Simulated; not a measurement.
# HfC/BP/TaC: conductance against the thickness of the layer, part 3 of 3

Aim: the conductance of HfC/BP/TaC junctions as the barrier thickens. The lower electrode is HfC rock salt(111), the upper one TaC rock salt(111); the barrier is BP zinc blende(111) (whole bilayers). In the first transport cell, after relaxation, the nearest pair of electrode and barrier is C–P at 2.42 Å, at a slant, at the lower face and C–B at 2.90 Å, at a slant, too long for a bond, at the upper one. A gap without bonds adds to the barrier. All share a net of side 3.217 Å, which strains the lower electrode by -2.2 %, the upper one by +1.6 % and the barrier by +0.0 %, against typed lattice constants near PBE's. The first steps treat the bulk electrodes alone.

PBE DFT, plane waves, PAW files (the session's first sound run).

So far, transmission at the Fermi level (a spin, zone mean): step 5 (transmission over a wide range of energy) 0.0307; step 6 (conductance, atomic planes in the barrier 4, gap between the electrodes 6.97 Å) 0.0343; step 7 (conductance, 36 atoms) 0.0277; step 8 (conductance on a fine mesh, atomic planes in the barrier 8, gap between the …) 0.00759; step 9 (conductance on a fine mesh, atomic planes in the barrier 10, gap between the …) 0.00370.

The structure was built from a prototype and need not be the compound's stable phase.

## (13) A check of the settings, 36 atoms

This step: PBE DFT, plane waves, PAW files; ballistic transmission by layer matching between semi-infinite leads; changed: magnetization = {"spin_polarized": true}.

System of this step: HfC/BP/TaC. The cell holds 36 atoms: 16 C, 7 Hf, 3 P, 3 B and 7 Ta. Cell: a = 3.217 Å, b = 3.217 Å, c = 60.002 Å, α = 90.0°, β = 90.0°, γ = 120.0°. Regions: left electrode, 15 atoms (8 C and 7 Hf); barrier, 6 atoms (3 P and 3 B); right electrode, 15 atoms (8 C and 7 Ta). Vacuum lies along c.

This run repeats an earlier one, its twin (the spectrum run, 6 atomic planes between the electrodes), with two settings changed (starting moments or atoms, magnetization.spin_polarized; files written aside). It is meant to test how the run responds and whether spin polarisation matters. Where the input is shown as a difference, that is against the step before, not the twin.

File input.yaml:

```yaml
crystal:
  lattice:
    - [3.217, 0.0, 0.0]
    - [-1.6085, 2.786003724, 0.0]
    - [0.0, 0.0, 60.0024407756]
  atoms:
    - { symbol: C, position: [0.66666667, 0.33333333, 0.1166619209], spin: -4.0 }
    - { symbol: Hf, position: [0.0, 0.0, 0.1392967489], spin: 2.0 }
    - { symbol: C, position: [0.33333333, 0.66666667, 0.1619315769], spin: 4.0 }
    - { symbol: Hf, position: [0.66666667, 0.33333333, 0.1845664049], spin: -1.0 }
    - { symbol: C, position: [0.0, 0.0, 0.2072012329], spin: -2.0 }
    - { symbol: Hf, position: [0.33333333, 0.66666667, 0.2298360609], spin: -1.0 }
    - { symbol: C, position: [0.66666667, 0.33333333, 0.2524708889], spin: 1.0 }
    - { symbol: Hf, position: [0.0, 0.0, 0.2751057169], spin: -4.0 }
[... 24 atom lines left out ...]
    - { symbol: Ta, position: [0.66666667, 0.33333333, 0.8194805924], spin: 2.0 }
    - { symbol: C, position: [0.0, 0.0, 0.8407664213], spin: 2.0 }
    - { symbol: Ta, position: [0.33333333, 0.66666667, 0.8620522502], spin: 1.0 }
    - { symbol: C, position: [0.66666667, 0.33333333, 0.8833380791], spin: -4.0 }
kpoints:
  mp_grid: { grid: [12, 12, 1] }
scf:
  occupations: { method: fermi_dirac, width: 0.1 }
  max_iter: 150
hamiltonian:
  xc: pbe
output:
  transmission:
    kmesh: [12, 12]
    e_range: [-2.5, 2.5]
    de: 0.1
    leads: [[6, 8], [28, 30]]
  dos: { projected: true, e_range: [-6, 5], de: 0.05 }
  write_potential: true
  write_density: true
  volumetric_format: npy
magnetization:
  spin_polarized: true
```

The run is started by

```bash
> dft run input.yaml --threads 4 --pin off --max-ram 10240MiB --backend cpu --events-out ev --progress --plain --runs-dir out
```

It took 0.06 s on 4 threads of Intel Xeon 6975P-C (Granite Rapids), shared host; peak memory 0.11 GiB.

The program refused the input before any cycle.

The program's message: “Error: inconsistent input (output.transmission.leads, crystal): the sites of the lead [6, 8] differ in their species, or no multiple of their step up to half the cell repeats the moments and Hubbard p …”

## (14) A check of the settings, 34 atoms

This step: PBE DFT, plane waves, PAW files; ballistic transmission by layer matching between semi-infinite leads; changed: output.transmission.kmesh = [8, 8].

System of this step: HfC/BP/TaC. The cell holds 34 atoms: 16 C, 7 Hf, 2 P, 2 B and 7 Ta. Its edges and angles: a = 3.217 Å, b = 3.217 Å, c = 57.331 Å, α = 90.0°, β = 90.0°, γ = 120.0°. Regions: left electrode, 15 atoms (8 C and 7 Hf); barrier, 4 atoms (2 P and 2 B); right electrode, 15 atoms (8 C and 7 Ta). Vacuum lies along c.

This run repeats an earlier one, its twin (the conductance run, 4 atomic planes between the electrodes), with one setting changed (output.transmission.kmesh; files written aside). It is meant to test whether the mesh across the current is converged. Where the input is shown as a difference, that is against the step before, not the twin.

File input.yaml:

```yaml
crystal:
  lattice:
    - [3.217, 0.0, 0.0]
    - [-1.6085, 2.786003724, 0.0]
    - [0.0, 0.0, 57.3314566921]
  atoms:
    - { symbol: C, position: [0.66666667, 0.33333333, 0.1220970197] }
    - { symbol: Hf, position: [0.0, 0.0, 0.1457863695] }
    - { symbol: C, position: [0.33333333, 0.66666667, 0.1694757192] }
    - { symbol: Hf, position: [0.66666667, 0.33333333, 0.1931650689] }
    - { symbol: C, position: [0.0, 0.0, 0.2168544186] }
    - { symbol: Hf, position: [0.33333333, 0.66666667, 0.2405437683] }
    - { symbol: C, position: [0.66666667, 0.33333333, 0.264233118] }
    - { symbol: Hf, position: [0.0, 0.0, 0.2879224677] }
[... 22 atom lines left out ...]
    - { symbol: Ta, position: [0.33333333, 0.66666667, 0.8110704718] }
    - { symbol: C, position: [0.66666667, 0.33333333, 0.8333479746] }
    - { symbol: Ta, position: [0.0, 0.0, 0.8556254774] }
    - { symbol: C, position: [0.33333333, 0.66666667, 0.8779029803] }
kpoints:
  mp_grid: { grid: [12, 12, 1] }
scf:
  occupations: { method: fermi_dirac, width: 0.1 }
  max_iter: 150
hamiltonian:
  xc: pbe
output:
  transmission:
    kmesh: [8, 8]
    e_range: [-0.26, 0.27]
    de: 0.0375
    leads: [[6, 8], [26, 28]]
```

It took 53 s on 4 threads; peak memory 3.3 GiB.

Residual by cycle:

cycle, log10 residual and a bar from the least value:
```
        1        2.7 ##############################
        2        1.5 ##########################
        3       -0.1 #####################
        4       -1.3 ##################
        5       -2.8 #############
        6       -3.1 ############
        7       -3.9 ##########
        8       -5.0 ######
        9       -6.1 ###
       10       -7.0
```

The run finished with changed settings (output.transmission.kmesh = [8, 8]); it serves as a test.

The conductance is 5.9e13 S/m² against 3.0e13 S/m² in the twin: a change of +94 %, at 0.61 times the CPU time.

Side by side:

```tsv
quantity	this run	sound run	difference
transmission at the Fermi level (a spin, zone mean)	0.068379	0.034259	0.0341
channels of the lower lead	0.42188	0.30333	0.119
channels of the upper lead	1.4062	1.3133	0.0929
ballistic conductance of the lower lead (S/m²)	3.682e14	2.559e14	1.1e14
ballistic conductance of the upper lead (S/m²)	1.216e15	1.124e15	9.2e13
junction conductance (S/m²)	5.894e13	3.041e13	2.9e13
resistance-area product beyond the leads (Ω um²)	0.015199	0.030481	-0.0153
```

One result that differs is the resistance-area product beyond the leads, 0.0152 Ω um² against 0.0305 Ω um².

## (15) Results

```
1/G at 6.97 Å gap : 0.0329 Ω um²
1/G at 17.6 Å gap : 0.525 Ω um²
decay constant β  : 0.28 Å⁻¹
```

In words: A fit of ln G against d gives β = 0.28 Å⁻¹, and step by step the slopes are 0.07, 0.49, 0.28 and 0.20 Å⁻¹. They differ by more than a fifth, so the fit is an average; how much of this is a real bend and how much error of the runs wasn't traced. A transmission of 0.031 across 9.6 Å is too high for tunnelling deep in a gap, so the spacer works as a low barrier at best. The program's largest error estimate on these conductances is 79 %, from the leads' potential steps, in the run that gave 6.8e12 S/m². In 5 of these 5 runs a lead's potential steps by more than 25 meV, which the program flags as too much. No spin-orbit coupling, phonons, disorder or image charges enter; the interfaces are ordered, one cell wide and lattice-matched by strain. Semilocal gaps are too small, which can bring a band edge of the barrier nearer to the Fermi level than it is.

[Logs are printed without paths, hosts, clocks, repeated set-up lines and the standing remarks that a program may print on its own settings, such as how far it seeks lower states.]

[Hosts, paths, dates, database ids (printed as entryN), source tags and the programs' standing remarks are cut or masked in the printed files.]
